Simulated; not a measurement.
# Phonons of Pt-Rh stack of (111) layers

Question: is the lattice of Pt-Rh stack of (111) layers stable, and if so, what are its coupling constant and resistivity?

Program: an electronic-structure code. Level of theory: DFT PBEsol, scalar-relativistic, plane waves, PAW; PAW set soft_1. Results are calculated unless marked as measured.

### Step 1. The structure

The cell holds 2 atoms: 1 Pt and 1 Rh. Its edges and angles: a = 2.687 Å, b = 2.687 Å, c = 13.194 Å, α = 90.0°, β = 90.0°, γ = 120.0°. Vacuum lies along c.

### Step 2. Relaxing cell and atoms

The structure is brought to rest under this functional.

Input file input.yaml:

```yaml
crystal:
  lattice:
    - [2.68701, 0.0, 0.0]
    - [-1.3435, 2.32702, 0.0]
    - [0.0, 0.0, 13.19393]
  atoms:
    - { symbol: Pt, position: [0.0, 0.0, 0.41685833] }
    - { symbol: Rh, position: [0.33333333, 0.66666667, 0.58314167] }
  periodic: [true, true, false]
kpoints:
  mp_grid: { grid: [12, 12, 1] }
hamiltonian:
  xc: pbesol
  pseudopotentials: { kind: paw, paw: { folder: soft_1 }, xc_functional: pbe }
scf:
  occupations: { method: gaussian, width: 0.1 }
output:
  forces: true
  stress: true
  eigenvalues: true
relax:
  adjacent_minimum: "off"
  f_tol: 0.005
  max_steps: 80
  cell: { stress_2d_tol: 0.02 }
```

Launch:

```bash
> dft run input.yaml --threads 4 --pin off --max-ram 12288MiB --backend cpu --events-out ev --progress --plain --runs-dir out
```

Numbers of over 12 decimals in the logs are rounded to 6 here.

Log:

```text
Warning: crystal.periodic: the lattice vector that does not repeat stood 0.000° off the slab's normal, 13.194 Å along it as the deck builds it. The run solves the slab on a vector along the normal, 28.188 Å long, with every atom where it was (on the deck's vector they left 11.00 Å outside them, and the widest stretch free of ions among them is 2.19 Å). A fractional position that the run reports is one of the run's ce [...]
crystal.periodic: the lattice vector that does not repeat stood 0.000° off the slab's normal, 13.194 Å along it as the deck builds it. The run solves the slab on a vector along the normal, 28.188 Å long, with every atom where it was (on the deck's vector they left 11.00 Å outside them, and the widest stretch free of ions among them is 2.19 Å). A fractional position that the run reports is one of the run's cell, which [...]
Engine: dft, aarch64-unknown-linux-gnu
Pseudopotentials: kind: paw
Pseudopotential: Pt, paw, valence charge 18, recommended cutoff 420 eV (normal), soft_1/Pt.paw
Pseudopotential: Rh, paw, valence charge 17, recommended cutoff 420 eV (normal), soft_1/Rh.paw
Functional definition: PBEsol
  exchange = pbesol_x
  correlation = pbesol_c
Crystal: 2 atoms, lattice volume = 176.251 Å³
Basis set: ecut = 420 eV, 3497 PW (Γ), exchange–correlation on 36×36×384 points (8 copies of the dense FFT grid, shifted against one another)
Bands: 22, of which v1, the nominal top of the filled ones, is band 18 counted from 1 (17 counted from 0)
Symmetry: 6 space group operations
Space group: P3m1 (ITA 156), of the structure as read, at distance tolerance 5.6e-5 Å
k-points: 19 of 144 (time reversal used)
Non-local potential: Pt, projectors of the file, l = 0: 3, l = 1: 2, l = 2: 2, l = 3: 1
Non-local potential: Rh, projectors of the file, l = 0: 3, l = 1: 2, l = 2: 2, l = 3: 1
PAW form: soft (Blöchl's): semilocal exchange-correlation on the pseudo side does not see the compensation charge
PAW frozen core: Pt, regenerated for the run's functional, and the local potential with it (the file was generated under x = pbe(κ = 0.804, μ = 0.219515), c = pbe(β = 0.066725))
PAW frozen core: Rh, regenerated for the run's functional, and the local potential with it (the file was generated under x = pbe(κ = 0.804, μ = 0.219515), c = pbe(β = 0.066725))
PAW one-centre angular grid: Pt, 590 points (default); XC on 64 Gauss nodes
PAW one-centre angular grid: Rh, 590 points (default); XC on 64 Gauss nodes
Initial density: superposition of atomic densities (neutral atoms: chi_scale 0, normalization atom)
Initial wavefunctions: pseudopotential atomic-orbital guess
Functional: x = pbesol(κ = 0.804, μ = 0.123457), c = pbesol(β = 0.046)
SCF iter   1: F=—  HF=-18723.582761 eV  |F-HF|=—  |Δ(HF+E_count)|=         —  Δρ=4.40e-2  dr2=8.15e0  ethr=3.10e-3  ⟨swp⟩=13.3  Hψ=3482  notcnv=0
preconditioner: auto → LDOS  [metal: Δε(μ)=0.082 eV  Ē_g=7.160 eV  σ=0.100 eV  W_gap=0.42  n_scr=18 (ndim 8)  ℏωp=12.2 eV  f_vac=0.771  D(μ)=3.90/eV (n_scr^D=16)  β→1.0]
SCF iter   2: F=—  HF=-18723.613599 eV  |F-HF|=—  |Δ(HF+E_count)|=   3.08e-2  Δρ=4.08e-2  dr2=4.43e0  ethr=3.10e-3  ⟨swp⟩=4.1  Hψ=1389  notcnv=0  defer=4
SCF iter   3: F=—  HF=-18722.571222 eV  |F-HF|=—  |Δ(HF+E_count)|=    1.04e0  Δρ=1.18e-2  dr2=1.30e0  ethr=3.10e-3  ⟨swp⟩=4.4  Hψ=1434  notcnv=0  defer=4
SCF iter   4: F=—  HF=-18722.534663 eV  |F-HF|=—  |Δ(HF+E_count)|=   3.66e-2  Δρ=6.09e-3  dr2=3.22e-1  ethr=3.10e-3  ⟨swp⟩=2.8  Hψ=633  notcnv=0  defer=4
SCF iter   5: F=—  HF=-18722.523797 eV  |F-HF|=—  |Δ(HF+E_count)|=   1.09e-2  Δρ=2.37e-3  dr2=2.08e-2  ethr=9.20e-4  ⟨swp⟩=2.7  Hψ=597  notcnv=0  defer=4
SCF iter   6: F=—  HF=-18722.524998 eV  |F-HF|=—  |Δ(HF+E_count)|=   1.20e-3  Δρ=1.21e-3  dr2=4.98e-3  ethr=5.95e-5  ⟨swp⟩=3.4  Hψ=958  notcnv=0  defer=4
SCF iter   7: F=—  HF=-18722.524060 eV  |F-HF|=—  |Δ(HF+E_count)|=   9.38e-4  Δρ=3.82e-4  dr2=3.32e-4  ethr=1.42e-5  ⟨swp⟩=3.1  Hψ=832  notcnv=0  defer=4
SCF iter   8: F=—  HF=-18722.523984 eV  |F-HF|=—  |Δ(HF+E_count)|=   7.63e-5  Δρ=1.01e-4  dr2=1.22e-5  ethr=9.50e-7  ⟨swp⟩=3.8  Hψ=1036  notcnv=0  defer=4
SCF iter   9: F=—  HF=-18722.523975 eV  |F-HF|=—  |Δ(HF+E_count)|=   8.27e-6  Δρ=3.48e-5  dr2=1.94e-6  ethr=3.48e-8  ⟨swp⟩=3.3  Hψ=867  notcnv=0  defer=4
SCF iter  10: F=—  HF=-18722.523977 eV  |F-HF|=—  |Δ(HF+E_count)|=   1.61e-6  Δρ=9.22e-6  dr2=3.40e-7  ethr=5.55e-9  ⟨swp⟩=3.4  Hψ=1037  notcnv=0  defer=4
SCF iter  11: F=-18722.523977 eV  HF=-18722.523977 eV  |F-HF|=4.61e-8  |Δ(HF+E_count)|=   1.35e-7  Δρ=2.84e-6  dr2=1.56e-8  ethr=2.86e-10  ⟨swp⟩=15.8  Hψ=2873  notcnv=0
SCF 1 converged in 11 iterations: F = -18722.523977 eV  dr2 = 1.56e-8
  greatest PAW one-centre occupation: 1.000 electrons in one spin orbital (limit 2), on the Pt atom at site 0 (counted from 0), in its partial waves of l = 0
relax step   1: F+E_penalty+E_count = -18722.52397707 eV  Δ(F+E_penalty+E_count) = +0.000e0 eV  max|allowed force component| = 2.766e-1 eV/Å  Δτ_max = 0.0000 Å  P = -6.035 N/m  Ω = 176.251 Å³  fix = [c, alpha, beta]  reactions: c -0.000 N/m  (11 SCF iters, dr2 threshold 1.00e-7 eV, accepted)
Crystal: 2 atoms, lattice volume = 165.910 Å³
Basis set: ecut = 420 eV, 3305 PW (Γ), exchange–correlation on 36×36×384 points (8 copies of the dense FFT grid, shifted against one another)
Initial density: handed on by an earlier stage of this run
Initial wavefunctions: those handed on with the density
iter 1 solved again at ethr=9.50e-5 eV; its pass at ethr=3.10e-3 eV (dr2=3.33e-2 eV) is discarded
SCF iter   1: F=—  HF=-18722.590327 eV  |F-HF|=—  |Δ(HF+E_count)|=         —  Δρ=5.13e-3  dr2=3.16e-2  ethr=9.50e-5  ⟨swp⟩=3.8  Hψ=3962  notcnv=0
preconditioner: auto → LDOS  [metal: Δε(μ)=0.042 eV  Ē_g=7.505 eV  σ=0.100 eV  W_gap=0.23  n_scr=18 (ndim 8)  ℏωp=12.6 eV  f_vac=0.772  D(μ)=3.88/eV (n_scr^D=18)  β→1.0]
SCF iter   2: F=—  HF=-18722.588469 eV  |F-HF|=—  |Δ(HF+E_count)|=   1.86e-3  Δρ=2.55e-3  dr2=1.05e-2  ethr=9.04e-5  ⟨swp⟩=3.4  Hψ=964  notcnv=0
SCF iter   3: F=—  HF=-18722.587123 eV  |F-HF|=—  |Δ(HF+E_count)|=   1.35e-3  Δρ=1.08e-3  dr2=6.04e-3  ethr=3.00e-5  ⟨swp⟩=3.1  Hψ=869  notcnv=0
SCF iter   4: F=—  HF=-18722.586525 eV  |F-HF|=—  |Δ(HF+E_count)|=   5.98e-4  Δρ=5.70e-4  dr2=1.08e-3  ethr=1.73e-5  ⟨swp⟩=3.5  Hψ=761  notcnv=0
SCF iter   5: F=—  HF=-18722.586447 eV  |F-HF|=—  |Δ(HF+E_count)|=   7.84e-5  Δρ=1.82e-4  dr2=4.18e-4  ethr=3.08e-6  ⟨swp⟩=2.8  Hψ=752  notcnv=0
SCF iter   6: F=—  HF=-18722.586430 eV  |F-HF|=—  |Δ(HF+E_count)|=   1.72e-5  Δρ=7.26e-5  dr2=3.66e-5  ethr=1.20e-6  ⟨swp⟩=2.1  Hψ=632  notcnv=0
[...]
Crystal: 2 atoms, lattice volume = 169.006 Å³
Basis set: ecut = 420 eV, 3389 PW (Γ), exchange–correlation on 36×36×384 points (8 copies of the dense FFT grid, shifted against one another)
iter 1 solved again at ethr=1.93e-5 eV; its pass at ethr=3.10e-3 eV (dr2=6.76e-3 eV) is discarded
SCF iter   1: F=—  HF=-18722.592302 eV  |F-HF|=—  |Δ(HF+E_count)|=         —  Δρ=1.06e-3  dr2=6.92e-3  ethr=1.93e-5  ⟨swp⟩=4.4  Hψ=3414  notcnv=0
preconditioner: auto → LDOS  [metal: Δε(μ)=0.039 eV  Ē_g=7.345 eV  σ=0.100 eV  W_gap=0.22  n_scr=18 (ndim 8)  ℏωp=12.5 eV  f_vac=0.773  D(μ)=4.37/eV (n_scr^D=18)  β→1.0]
SCF iter   2: F=—  HF=-18722.592147 eV  |F-HF|=—  |Δ(HF+E_count)|=   1.55e-4  Δρ=7.05e-4  dr2=2.24e-3  ethr=1.93e-5  ⟨swp⟩=2.4  Hψ=539  notcnv=0
SCF iter   3: F=—  HF=-18722.592107 eV  |F-HF|=—  |Δ(HF+E_count)|=   3.98e-5  Δρ=3.86e-4  dr2=8.01e-4  ethr=6.41e-6  ⟨swp⟩=3.0  Hψ=716  notcnv=0
SCF iter   4: F=—  HF=-18722.592051 eV  |F-HF|=—  |Δ(HF+E_count)|=   5.62e-5  Δρ=1.29e-4  dr2=4.43e-5  ethr=2.29e-6  ⟨swp⟩=2.3  Hψ=604  notcnv=0
SCF iter   5: F=—  HF=-18722.592067 eV  |F-HF|=—  |Δ(HF+E_count)|=   1.65e-5  Δρ=7.04e-5  dr2=9.12e-6  ethr=1.27e-7  ⟨swp⟩=3.8  Hψ=927  notcnv=0
SCF iter   6: F=—  HF=-18722.592066 eV  |F-HF|=—  |Δ(HF+E_count)|=   1.38e-6  Δρ=1.02e-5  dr2=3.56e-7  ethr=2.60e-8  ⟨swp⟩=3.1  Hψ=797  notcnv=0
SCF iter   7: F=-18722.592066 eV  HF=-18722.592066 eV  |F-HF|=1.30e-7  |Δ(HF+E_count)|=   1.57e-8  Δρ=3.97e-6  dr2=1.80e-8  ethr=5.71e-10  ⟨swp⟩=13.7  Hψ=2858  notcnv=0
SCF 3 converged in 7 iterations: F = -18722.592066 eV  dr2 = 1.80e-8
relax step   3: F+E_penalty+E_count = -18722.59206612 eV  Δ(F+E_penalty+E_count) = -5.636e-3 eV  max|allowed force component| = 1.431e-1 eV/Å  Δτ_max = 0.0068 Å  P = -1.042 N/m  Ω = 169.006 Å³  energy of the carried Pulay correction = +6.514e-4 eV  fix = [c, alpha, beta]  reactions: c -0.000 N/m  (7 SCF iters, dr2 threshold 2.00e-7 eV, accepted)
[...]
relax step   4: F+E_penalty+E_count = -18722.59400254 eV  Δ(F+E_penalty+E_count) = -1.936e-3 eV  max|allowed force component| = 9.631e-3 eV/Å  Δτ_max = 0.0086 Å  P = -0.057 N/m  Ω = 168.421 Å³  energy of the carried Pulay correction = +7.052e-4 eV  fix = [c, alpha, beta]  reactions: c -0.000 N/m  (7 SCF iters, dr2 threshold 2.00e-7 eV, accepted)
[...]
relax step   5: F+E_penalty+E_count = -18722.59402166 eV  Δ(F+E_penalty+E_count) = -1.912e-5 eV  max|allowed force component| = 4.214e-4 eV/Å  Δτ_max = 0.0008 Å  P = -0.004 N/m  Ω = 168.351 Å³  energy of the carried Pulay correction = +7.117e-4 eV  fix = [c, alpha, beta]  reactions: c -0.000 N/m  (6 SCF iters, dr2 threshold 5.80e-9 eV, accepted)
Initial wavefunctions: pseudopotential atomic-orbital guess (no wavefunctions were taken with the density)
iter 1 solved again at ethr=1.89e-6 eV; its pass at ethr=3.10e-3 eV (dr2=6.61e-4 eV) is discarded
SCF iter   1: F=—  HF=-18722.593187 eV  |F-HF|=—  |Δ(HF+E_count)|=         —  Δρ=6.09e-5  dr2=1.15e-6  ethr=1.89e-6  ⟨swp⟩=5.3  Hψ=5279  notcnv=0
eigensolver tolerance schedule: the retry pair's looser diagonalisation over-reported the residual by 575.45 of it (diagonalisation noise at 0.54 of the residual, at the tolerance the schedule requests for it); recorded, not acted on — ethr = c·dr2/N_el stays at c = 1.0e-1
SCF iter   2: F=—  HF=-18722.593176 eV  |F-HF|=—  |Δ(HF+E_count)|=   1.07e-5  Δρ=2.37e-5  dr2=7.47e-7  ethr=3.28e-9  ⟨swp⟩=5.0  Hψ=1412  notcnv=0
SCF iter   3: F=—  HF=-18722.593176 eV  |F-HF|=—  |Δ(HF+E_count)|=   1.40e-7  Δρ=7.11e-6  dr2=1.13e-7  ethr=2.13e-9  ⟨swp⟩=3.6  Hψ=980  notcnv=0
SCF iter   4: F=—  HF=-18722.593176 eV  |F-HF|=—  |Δ(HF+E_count)|=   1.92e-8  Δρ=2.49e-6  dr2=1.30e-8  ethr=3.24e-10  ⟨swp⟩=3.2  Hψ=865  notcnv=0
SCF iter   5: F=—  HF=-18722.593176 eV  |F-HF|=—  |Δ(HF+E_count)|=   1.04e-8  Δρ=5.43e-7  dr2=5.53e-10  ethr=3.71e-11  ⟨swp⟩=3.4  Hψ=938  notcnv=0
SCF iter   6: F=—  HF=-18722.593176 eV  |F-HF|=—  |Δ(HF+E_count)|=   1.62e-9  Δρ=1.68e-7  dr2=1.01e-10  ethr=1.58e-12  ⟨swp⟩=3.5  Hψ=965  notcnv=0
SCF iter   7: F=—  HF=-18722.593176 eV  |F-HF|=—  |Δ(HF+E_count)|=  5.57e-10  Δρ=4.58e-8  dr2=1.73e-11  ethr=1.00e-12  ⟨swp⟩=1.4  Hψ=483  notcnv=0
SCF iter   8: F=—  HF=-18722.593176 eV  |F-HF|=—  |Δ(HF+E_count)|=  6.55e-11  Δρ=2.20e-8  dr2=3.75e-12  ethr=1.00e-12  ⟨swp⟩=1.3  Hψ=449  notcnv=0
SCF iter   9: F=-18722.593176 eV  HF=-18722.593176 eV  |F-HF|=7.28e-11  |Δ(HF+E_count)|=  8.73e-11  Δρ=1.40e-8  dr2=3.61e-13  ethr=1.00e-12  ⟨swp⟩=14.3  Hψ=3067  notcnv=0
SCF 6 converged in 9 iterations: F = -18722.593176 eV  dr2 = 3.61e-13
relax step   6: F+E_penalty+E_count = -18722.59317595 eV  Δ(F+E_penalty+E_count) = +8.457e-4 eV  max|allowed force component| = 6.746e-4 eV/Å  Δτ_max = 0.0000 Å  P = +0.012 N/m  Ω = 168.351 Å³  fix = [c, alpha, beta]  reactions: c +0.000 N/m  stress off target by 1.15e-2 N/m on what of the cell is left free  SCF on the basis re-selected at this cell (its energy is not comparable with the rows above)  (9 SCF iters)
basis re-selected at this cell: Δ(F+E_penalty+E_count) = +8.457e-4 eV, ΔP = +0.016 N/m vs the last step (what re-selecting the basis moved, of the pressure what is left beyond the Pulay correction that the steps carried, after the strain that the cell walked since its last selection, with what the two solves' SCF thresholds leave and, on support functions, any second-order correction that the steps lacked; it is no m [...]
SCF converged after 9 iterations
Free energy (F): -18722.593176 eV
Harris-Foulkes:  -18722.593176 eV  (|F-HF|=7.28e-11)
Internal energy: -18722.571583 eV  (E = F + TS)
E sigma→0 (E₀):  -18722.582380 eV
Entropy (-TS):   -0.021593 eV (-10.796 meV/atom)
Fermi energy:    -5.389967 eV
--- Per-component energies (eV) ---
  E_band       = -1197.878712
  E_kinetic    = 1133.548016
  E_local      = -107886.221567  (includes V_loc(G=0)·N_el)
  E_nonlocal   = 509.400787
  E_hartree    = 53088.916293
  E_xc         = -429.983873
  E_vxc        = -521.305343  (∫ρ·V_xc dr)
  E_paw        = -12886.989095  (= ΣΔE_a)
  E_vpaw       = -611.134369  (= ΣTr[D̂ρ^β])
  E_aug_tail   = 0.001178  (compensation charges beyond the density's cutoff)
  E_ewald      = 47748.193447
  E_core_change = 0.563232  (= ΣΔE_core)
  E_smearing   = -0.021593  (= −TS)
  E_closure    = -0.000000  (closes the sum)
  Σ components = -18722.593176   (vs F -18722.593176, Δ=0.00e0)
--- Forces (eV/Å), atoms counted from 1 ---
  atom   1  Pt     0.00000000     0.00000000    -0.00067466
  atom   2  Rh    -0.00000000    -0.00000000     0.00067460
  max |Σ_I F_I| component: 6.21e-8 eV/Å
--- 2D stress c σ (N/m, compression-positive) ---
        0.011507       0.000000       0.000000
        0.000000       0.011507      -0.000000
        0.000000      -0.000000       0.000000
  P = ½ c Tr σ = 0.0115 N/m
--- Band table (eV; the first three rows and the last of 19) ---
  k-point 0: bands = [... 14 lower, -8.0198, -6.9236, -6.2600, -6.2600, -5.1800, -5.1800, -4.8005, -0.2778]
  k-point 1: bands = [... 14 lower, -7.8361, -7.3087, -6.3417, -6.2089, -5.7894, -5.1863, -3.6656, -0.0803]
  k-point 2: bands = [... 14 lower, -7.8288, -7.3630, -6.8514, -6.4839, -5.2726, -5.2192, -2.2679, 0.5007]
  k-point 18: bands = [... 14 lower, -7.9777, -6.8180, -5.8803, -5.5776, 0.8606, 2.6067, 2.6598, 3.6907]
--- Relaxed structure (5 steps of the walk, 5 accepted, 1 SCFs on fresh bases) ---
  F+E_penalty+E_count = -18722.59317595 eV   max|allowed force component| = 6.746e-4 eV/Å   (the final SCF, on the basis selected at the relaxed cell)
  cell:  # Å, volume = 168.3512 Å³
    - [2.626103, -2.8213158234145713e-6, 0]
    - [-1.313049, 2.274273, 0]
    - [0, 0, 28.187861]
  atoms:
    - { symbol: Pt, position: [3.237715180329988e-19, 3.6683661500117735e-17, 0.193675] }
    - { symbol: Rh, position: [0.333333, 0.666667, 0.274396] }
```

It took 20 s on 4 threads of Arm Neoverse V1, shared host; peak memory 0.47 GiB; 72 s of CPU time.

The steps of the relaxation:

| step | energy less that of the first step (eV) | largest force component (eV/Å) | volume (Å³) |
| --- | --- | --- | --- |
| 1 | 0.0000 | 0.2766 | 176.25 |
| 2 | -0.0625 | 0.0854 | 165.91 |
| 3 | -0.0681 | 0.1431 | 169.01 |
| 4 | -0.0700 | 0.0096 | 168.42 |
| 5 | -0.0700 | 0.0004 | 168.35 |
| 6* | -0.0692 | 0.0007 | 168.35 |

Relaxation steps marked * repeat the geometry before them on a plane-wave basis chosen anew for their cell, so energy and pressure can jump there.

Forces are held to the 6 operations that the run works with; a distortion that breaks them can't arise in this run.

| cell as run | before | after | change |
| --- | --- | --- | --- |
| a (Å) | 2.687 | 2.626 | -2.3 % |
| b (Å) | 2.687 | 2.626 | -2.3 % |

The atoms that moved most (Å, along periodic axes as changes of fractional coordinates times the final cell, across vacuum about the mean position):

| atom | dx | dy | dz | length |
| --- | --- | --- | --- | --- |
| Pt1 | 0.000 | 0.000 | -0.041 | 0.041 |
| Rh2 | 0.000 | 0.000 | 0.041 | 0.041 |

Final coordinates:

```cif
data_structure
_symmetry_space_group_name_H-M 'P 1'
_symmetry_Int_Tables_number 1
_cell_length_a 2.6261
_cell_length_b 2.6261
_cell_length_c 28.1879
_cell_angle_alpha 90.000
_cell_angle_beta 90.000
_cell_angle_gamma 120.000
_cell_volume 168.35
loop_
_atom_site_label
_atom_site_type_symbol
_atom_site_fract_x
_atom_site_fract_y
_atom_site_fract_z
_atom_site_occupancy
Pt1 Pt 0.00000 0.00000 0.19367 1
Rh2 Rh 0.33333 0.66667 0.27440 1
```

This step gave:

| Quantity | Value |
| --- | --- |
| metallic on mesh | yes |
| gap on the k-mesh | 0 eV |

The relaxation ends with a largest force component of 6.8e-4 eV/Å.

### Step 3. Relaxing tightly for phonons

Phonons are second derivatives about the minimum, so the remaining forces must be small: the thresholds are tightened.

input.yaml, the sections that differ from step 2:

```yaml
crystal:
  lattice:
    - [2.6261027297, -2.8213e-06, 0.0]
    - [-1.3130489215, 2.2742730875, 0.0]
    - [0.0, 0.0, 28.1878614963]
  atoms:
    - { symbol: Pt, position: [0.0, 0.0, 0.1936749329] }
    - { symbol: Rh, position: [0.3333333333, 0.6666666667, 0.2743964035] }
  periodic: [true, true, false]
scf:
  occupations: { method: methfessel_paxton, width: 0.2 }
relax:
  adjacent_minimum: "off"
  f_tol: 0.001
  max_steps: 60
  cell: { stress_2d_tol: 0.002 }
# kpoints, hamiltonian, output: as in step 2
```

Log:

```text
[the first part of the log is left out]
  E_xc         = -429.987334
  E_vxc        = -521.310099  (∫ρ·V_xc dr)
  E_paw        = -12886.984085  (= ΣΔE_a)
  E_vpaw       = -611.129262  (= ΣTr[D̂ρ^β])
  E_aug_tail   = 0.001176  (compensation charges beyond the density's cutoff)
  E_ewald      = 47758.456077
  E_core_change = 0.563232  (= ΣΔE_core)
  E_smearing   = -0.005926  (= −TS)
  E_closure    = 0.000000  (closes the sum)
  Σ components = -18722.583393   (vs F -18722.583393, Δ=0.00e0)
--- Forces (eV/Å), atoms counted from 1 ---
[...]
-0.001235       0.000000       0.000000
        0.000000      -0.001235       0.000000
        0.000000       0.000000      -0.000000
  P = ½ c Tr σ = -0.0012 N/m
--- Band table (eV; the first three rows and the last of 19) ---
[...]
--- Relaxed structure (3 steps of the walk, 3 accepted, 1 SCFs on fresh bases) ---
[...]
cell:  # Å, volume = 168.3119 Å³
    - [2.625796, -2.8209891586843323e-6, 0]
    - [-1.312896, 2.274007, 0]
    - [0, 0, 28.1878614963]
  atoms:
    - { symbol: Pt, position: [0, -3.700896191478126e-17, 0.193668] }
    - { symbol: Rh, position: [0.333333, 0.666667, 0.274403] }
```

It took 14 s on 4 threads; peak memory 0.47 GiB.

Little changed from the start: no atom moved by 0.005 Å and no cell edge by 0.1 %.

(Continued in part 2 of 3.)

[Logs are printed without paths, hosts, clocks, repeated set-up lines and the standing remarks that a program may print on its own settings, such as how far it seeks lower states.]

[Hosts, paths, dates, database ids (printed as entryN), source tags and the programs' standing remarks are cut or masked in the printed files.]
